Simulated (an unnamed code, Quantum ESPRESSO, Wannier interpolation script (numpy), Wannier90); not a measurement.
# Do two codes agree on the Hall response of 1T TaSe2 monolayer?, part 2 of 3

Aim: run one cell of 1T TaSe2 monolayer through two programs and see how far the Hall conductivities agree.

unnamed code, and Quantum ESPRESSO with Wannier90; PBE, plane waves, spinors with spin–orbit coupling; Wannier interpolation.

So far. Step 5 (Topological invariants): With an odd number of electrons, Kramers partners tie the last filled band to the next, so the system conducts and no index is defined. Step 6 (Wannier functions): The run wrote the overlaps, projections and energies for the next step.

## 7. Berry-phase sums

Level of this step: Wannier interpolation of PBE plane-wave DFT on spinors with spin-orbit coupling, norm-conserving fully relativistic potentials; rigid bands, intrinsic parts (Wannier interpolation script (numpy)).

The spin Berry curvature peaks sharply where spin–orbit coupling splits states near the Fermi energy, so the sum is repeated on finer meshes, and a temperature smooths the occupation step.

A script picks the subspace from the projections, lowers the spread by a short descent, and takes spin and orbital operators from the orthonormalised projections. Pairs of states closer than 0.02 eV are damped in the spin and orbital sums (the key broadening serves the optics alone). Meshes are rounded to multiples of the Wannier mesh, and the results are averaged over the point group, which imposes its zeros and equalities. The tops of the windows are set anew from the energies on the Wannier mesh. The cell holds 16.4 Å along the normal, vacuum included. Logs give S/cm of that cell; tables and results give the sheet's conductance, and components with a current or field along the normal have no meaning.

berry.in

```
seed = w
model = projections
fermi_energy = 1.74038
temperature = 100
threads = 4
electrons = 17
meshes = 55 55 1  115 115 1  170 170 1
reduce_mesh = true
outer_window = -12.99 12.26
frozen_window = -12.99 4.74
subspace_iterations = 15
spread_steps = 150
start = atomic
broadening = 0.2
bands_file = bands.tsv
path = 0 0 0  0.5 -0 -0  0.33333333 0.33333333 -0  0 0 0
check_window = 1.5
```

Run with:

```
$ python berry.py berry.in
```

Log:

```text
Wannier interpolation of Berry-phase quantities

 bands 78, functions 28, k-points 25 (5 5 1), neighbours 8
 states in the outer window: 44 to 48; frozen: 22 to 24
 subspace: Omega_I = 43.2965 A^2 after 15 iterations; least singular value of the projections 3.66e-01; spread descent 150 steps; share on the trial orbitals 0.9880
 total spread 50.2783 A^2
   n      centre (A)                     spread (A^2)
   1    0.0000    0.0000    8.1749     2.5572
   2    0.0000    0.0000    8.1751     2.5572
   3    0.0000    0.0000    8.1747     2.8118
   4    0.0000    0.0000    8.1752     2.8127
   5    0.0000    0.0000    8.1750     1.8589
   6    0.0000    0.0000    8.1750     1.8590
[...]
sums are averaged over 24 operations of the point group (12 with time reversal)
 Fermi level of the model for 17 electrons at 100 K: 1.7259 eV (-15 meV from the typed one)

 bands on the path within 1.5 eV of the Fermi level: miss against the run's own, r.m.s. 32.7 meV, largest 93 meV (426 levels)
 model ready after 4 s

 anomalous Hall conductivity at the Fermi level (S/cm)
   mesh            T = 0: yz          zx          xy    |  T: yz          zx          xy       seconds   points summed
   55   55    1          0.0         0.0         0.0  |         0.0         0.0         0.0       1.0      3025
  115  115    1          0.0         0.0         0.0  |         0.0         0.0         0.0       0.5      1400
  170  170    1          0.0         0.0         0.0  |         0.0         0.0         0.0       1.0      2850
 mesh 55 55 1: spin Hall z:xy x:yz y:zx    -142.7     -15.8     -13.8; orbital     -66.0      93.9     147.4; Nernst   0.000   0.000   0.000
 mesh 115 115 1: spin Hall z:xy x:yz y:zx    -173.9     -15.9     -12.2; orbital     -62.4      94.2     194.8; Nernst   0.000   0.000   0.000
 mesh 170 170 1: spin Hall z:xy x:yz y:zx    -164.6     -15.9     -12.6; orbital     -65.0      94.3     173.5; Nernst   0.000   0.000   0.000
 largest part removed by the averaging on the shifted mesh 55 55 1 (noise of model and mesh): ahc 0, shc 9, ohc 28

 at the Fermi level, T = 100 K: states below 16.999, density of states 1.804 /eV a cell
[...]
plasma energies xx yy zz (eV):    3.177    3.177    0.000
[...]
spin Hall conductivity ((hbar/e) S/cm); rows current, columns field
   x        66.9        0.0        0.0
             0.0      -66.9      -15.9
             0.0       12.6        0.0
   y         0.0      -66.9       15.9
           -66.9        0.0        0.0
           -12.6        0.0        0.0
   z         0.0     -164.6        0.0
           164.6        0.0        0.0
             0.0        0.0        0.0
 orbital (atom-centred) Hall conductivity ((hbar/e) S/cm); rows current, columns field
   x      -244.6        0.0        0.0
             0.0      244.6       94.3
             0.0     -173.5        0.0
   y         0.0      244.6      -94.3
           244.6        0.0        0.0
           173.5        0.0        0.0
   z         0.0      -65.0        0.0
            65.0        0.0        0.0
             0.0        0.0        0.0
[...]
done after 6 s
```

It took 6.5 s on 4 threads of Arm Neoverse V2, shared host; peak memory 0.15 GiB.

The model follows the run's bands within 1.5 eV of the Fermi energy to 33 meV r.m.s. and 93 meV at worst, inside the 50 and 400 meV that were set as limits.

On the meshes from coarse to fine the spin Hall component z:xy at 100 K reads -0.602, -0.734 and -0.695 (hbar/e) e²/h. The last step changes it by about 6 %.

T = 100 K, mesh [170, 170, 1]. Table of spin Hall conductivity, z:xy by shift of the Fermi energy, zero at the neutral filling:

```
shift of the Fermi energy (eV)  spin Hall conductivity, z:xy ((hbar/e) e²/h)
                         -1.50                                         0.121
                         -1.40                                          0.14
                         -1.30                                         0.141
                         -1.20                                         0.138
                         -1.10                                         0.149
                         -1.00                                         0.109
                         -0.90                                         0.074
                         -0.80                                          0.06
                         -0.65                                          0.05
                         -0.55                                         0.024
                         -0.45                                        -0.044
                         -0.35                                        -0.178
                         -0.25                                        -0.311
                         -0.15                                        -0.424
                         -0.05                                        -0.617
                          0.00                                        -0.695
                          0.05                                        -0.533
                          0.15                                        -0.643
                          0.25                                        -0.522
                          0.35                                        -0.377
                          0.45                                        -0.355
                          0.55                                        -0.393
                          0.65                                        -0.437
                          0.80                                        -0.504
                          0.90                                        -0.587
                          1.00                                        -0.687
                          1.10                                        -0.649
                          1.20                                        -0.523
                          1.30                                         -0.24
                          1.40                                        -0.219
                          1.50                                        -0.268
```

## 8. SCF on spinors, Quantum ESPRESSO

The second program starts from the same cell.

scf.in

```
&control
  calculation = 'scf', prefix = 'w', outdir = './tmp', pseudo_dir = './pseudo'
/
&system
  ibrav = 0, nat = 3, ntyp = 2
  ecutwfc = 73
  occupations = 'smearing', smearing = 'fd', degauss = 0.003675
  nbnd = 59
  noncolin = .true., lspinorb = .true.
/
&electrons
  conv_thr = 1e-09, mixing_beta = 0.4, mixing_mode = 'plain', electron_maxstep = 100
/
CELL_PARAMETERS angstrom
 3.50554308 0.00000000 -0.00000000
 -1.75277154 3.03588936 -0.00000000
 -0.00000000 -0.00000000 16.35000000
ATOMIC_SPECIES
 Ta 1.0 Ta.upf
 Se 1.0 Se.upf
ATOMIC_POSITIONS crystal
 Ta -0.00000000 0.00000000 0.50000000
 Se 0.33333333 0.66666667 0.60105456
 Se 0.66666667 0.33333333 0.39894544
K_POINTS automatic
 7 7 1 0 0 0
```

Run with:

```
$ OMP_NUM_THREADS=1 mpirun -n 4 pw.x -nk 4 -in scf.in > scf.out
```

Log:

```text
[excerpt: banner, timings and solver notes left out]
Program PWSCF v.7.5 starts
     bravais-lattice index     =            0
     lattice parameter (alat)  =       6.6245  a.u.
     unit-cell volume          =    1174.2366 (a.u.)^3
     number of atoms/cell      =            3
     number of atomic types    =            2
     number of electrons       =        45.00
     number of Kohn-Sham states=           59
[...]
Called by electrons:
     Called by c_bands:
     Called by *egterg:
     Called by h_psi:
     General routines
     Parallel routines
=------------------------------------------------------------------------------=
   JOB DONE.
=------------------------------------------------------------------------------=
=------------------------------------------------------------------------------=
   JOB DONE.
=------------------------------------------------------------------------------=
[key lines of the parts left out:]
!    total energy              =    -615.49062309 Ry
the Fermi energy is     1.7408 ev
convergence has been achieved in  10 iterations
```

Numbers from this step:

- Fermi energy: 1.741 eV

The run, held to time reversal, converged; its Fermi energy lies at 1.74 eV on this program's zero.

## 9. States on the Wannier mesh

This interface needs every point of a uniform mesh, without symmetry, and many empty states for the outer window.

nscf.in

```
&control
  calculation = 'nscf', prefix = 'w', outdir = './tmp', pseudo_dir = './pseudo', verbosity = 'low'
/
&system
  ibrav = 0, nat = 3, ntyp = 2
  ecutwfc = 73
  occupations = 'smearing', smearing = 'fd', degauss = 0.003675
  nbnd = 122
  noncolin = .true., lspinorb = .true.
  nosym = .true., noinv = .true.
/
&electrons
  conv_thr = 1e-09, mixing_beta = 0.4, mixing_mode = 'plain', electron_maxstep = 100, diago_full_acc = .true.
/
CELL_PARAMETERS angstrom
 3.50554308 0.00000000 -0.00000000
 -1.75277154 3.03588936 -0.00000000
 -0.00000000 -0.00000000 16.35000000
ATOMIC_SPECIES
 Ta 1.0 Ta.upf
 Se 1.0 Se.upf
ATOMIC_POSITIONS crystal
 Ta -0.00000000 0.00000000 0.50000000
 Se 0.33333333 0.66666667 0.60105456
 Se 0.66666667 0.33333333 0.39894544
K_POINTS crystal
25
 0.0000000000 0.0000000000 0.0000000000 0.04000000
 0.0000000000 0.2000000000 0.0000000000 0.04000000
 0.0000000000 0.4000000000 0.0000000000 0.04000000
 ... (the rest of the uniform mesh)
```

Run with:

```
$ OMP_NUM_THREADS=1 mpirun -n 4 pw.x -nk 4 -in nscf.in > nscf.out
```

Log:

```text
[excerpt: banner, timings and solver notes left out]
[banner, memory and clock lines left out]
     bravais-lattice index     =            0
     lattice parameter (alat)  =       6.6245  a.u.
     unit-cell volume          =    1174.2366 (a.u.)^3
     number of atoms/cell      =            3
     number of atomic types    =            2
     number of electrons       =        45.00
     number of Kohn-Sham states=          122
     kinetic-energy cutoff     =      73.0000  Ry
     charge density cutoff     =     292.0000  Ry
[...]
15.7418  15.7418  16.0888  16.0888  16.4994  16.4994  16.7160  16.7160
    17.0884  17.0884  18.2076  18.2076  18.3211  18.3211  18.4084  18.4084
    19.2254  19.2254  19.6041  19.6041  19.9656  19.9656  20.4109  20.4109
    20.9272  20.9272  21.2765  21.2765  21.5544  21.5544  22.6404  22.6404
    22.7095  22.7095
     the Fermi energy is     1.7594 ev
     (compare with:     1.7408 eV, computed in scf)
     XML data file, pseudopotentials, collected wavefunctions
```

## 10. The interface to Wannier90

Overlaps between neighbouring points give spreads and the position operator; the spin matrices serve the spin current.

pw2wan.in

```
&inputpp
  outdir = './tmp', prefix = 'w', seedname = 'w'
  write_mmn = .true., write_amn = .true., write_spn = .true., spn_formatted = .true.
/
```

Run with:

```
$ OMP_NUM_THREADS=1 mpirun -n 4 pw2wannier90.x -in pw2wan.in > pw2wannier90.out
```

Log:

```text
[excerpt: banner, timings and solver notes left out]
[banner, memory and clock lines left out]
     Reading nscf_save data
     ./tmp/w.save/
     IMPORTANT: XC functional enforced from input :
     Exchange-correlation= PBE
                           (   1   4   3   4   0   0   0)
     Any further DFT definition will be discarded
     Please, verify this is what you really want
     Reading collected, re-writing distributed wavefunctions
      Spin CASE ( non-collinear )
  Wannier mode is: standalone
  -----------------
  *** Reading nnkp
  -----------------
[...]
-0.000000    0.000000    2.332021  2  1  1    1.000000
[... cut ...]
  *** Compute  A projections
  Number of local k points =       25
  AMN calculated
  ---------------
  *** Compute  M
  ---------------
  Number of local k points =       25
  MMN calculated
  ------------------
  *** Compute  Spin
  ------------------
  Number of local k points =       25
  SPIN calculated
  *** Orbital terms are not computed
  *** SHC terms are not computed
  ----------------
  *** Write bands
  ----------------
  *** Plot info is not printed
  *** Parity info is not printed
  ------------
  *** Stop pp
  ------------
     Internal routines:
     Internal routines:
```

## 11. Wannier90

The subspace is chosen for smoothness across the zone with the frozen states kept; with no localisation steps the functions are the projections of the trial orbitals on that subspace.

w.win

```
num_wann = 28
num_bands = 94
exclude_bands = 1-28
dis_win_max = 21.95
dis_froz_max = 4.74
dis_num_iter = 100
dis_conv_tol = 1e-7
dis_mix_ratio = 0.8
num_iter = 0
conv_tol = 1e-6
conv_window = 4
num_print_cycles = 50
guiding_centres = true
spinors = true
spn_formatted = true
write_u_matrices = true
begin projections
f=-0.000000,0.000000,0.500000:s;d
f=0.333333,0.666667,0.601055:s;p
f=0.666667,0.333333,0.398945:s;p
end projections
begin unit_cell_cart
ang
 3.50554308 0.00000000 -0.00000000
 -1.75277154 3.03588936 -0.00000000
 -0.00000000 -0.00000000 16.35000000
end unit_cell_cart
begin atoms_frac
Ta -0.00000000 0.00000000 0.50000000
Se 0.33333333 0.66666667 0.60105456
Se 0.66666667 0.33333333 0.39894544
end atoms_frac
mp_grid = 5 5 1
begin kpoints
 0.0000000000 0.0000000000 0.0000000000
 0.0000000000 0.2000000000 0.0000000000
 0.0000000000 0.4000000000 0.0000000000
 ... (the rest of the uniform mesh)
end kpoints
```

Run with:

```
$ OMP_NUM_THREADS=1 mpirun -n 4 wannier90.x w > wannier90.out
```

Log:

```text
[excerpt: banners, tables of k-points and intermediate centres left out]
                                    SYSTEM
                                    ------
                              Lattice Vectors (Ang)
                    a_1     3.505543   0.000000  -0.000000
                    a_2    -1.752772   3.035889  -0.000000
                    a_3    -0.000000  -0.000000  16.350000
                   Unit Cell Volume:     174.00391  (Ang^3)
                        Reciprocal-Space Vectors (Ang^-1)
                    b_1     1.792357   1.034818   0.000000
[...]
 All done: wannier90 exiting
```

This step gave:

* gauge-invariant spread: 39.35 Å²
* diagonal spread: 0.05633 Å²
* off-diagonal spread: 10.82 Å²
* total spread: 50.23 Å²

Interpolated by postw90 (geninterp) along a path through the zone, the model misses the run's bands near the Fermi energy by 28 meV r.m.s. (78 meV at most).

(Continued in part 3 of 3.)

[Logs and program files are shortened in this print: banners, set-up blocks, solver, clock and traceback lines can be left out without a mark of their own.]

[Logs are printed without paths, hosts, clocks, repeated set-up lines and the standing remarks that a program may print on its own settings, such as how far it seeks lower states.]

[Hosts, paths, dates, database ids (printed as entryN), source tags and the programs' standing remarks are cut or masked in the printed files.]

[Where a cell is said to come from a database of computed structures, the database is the Materials Project.]

[Lattice constants of own cells that a recipe calls measured were typed without a cited source.]
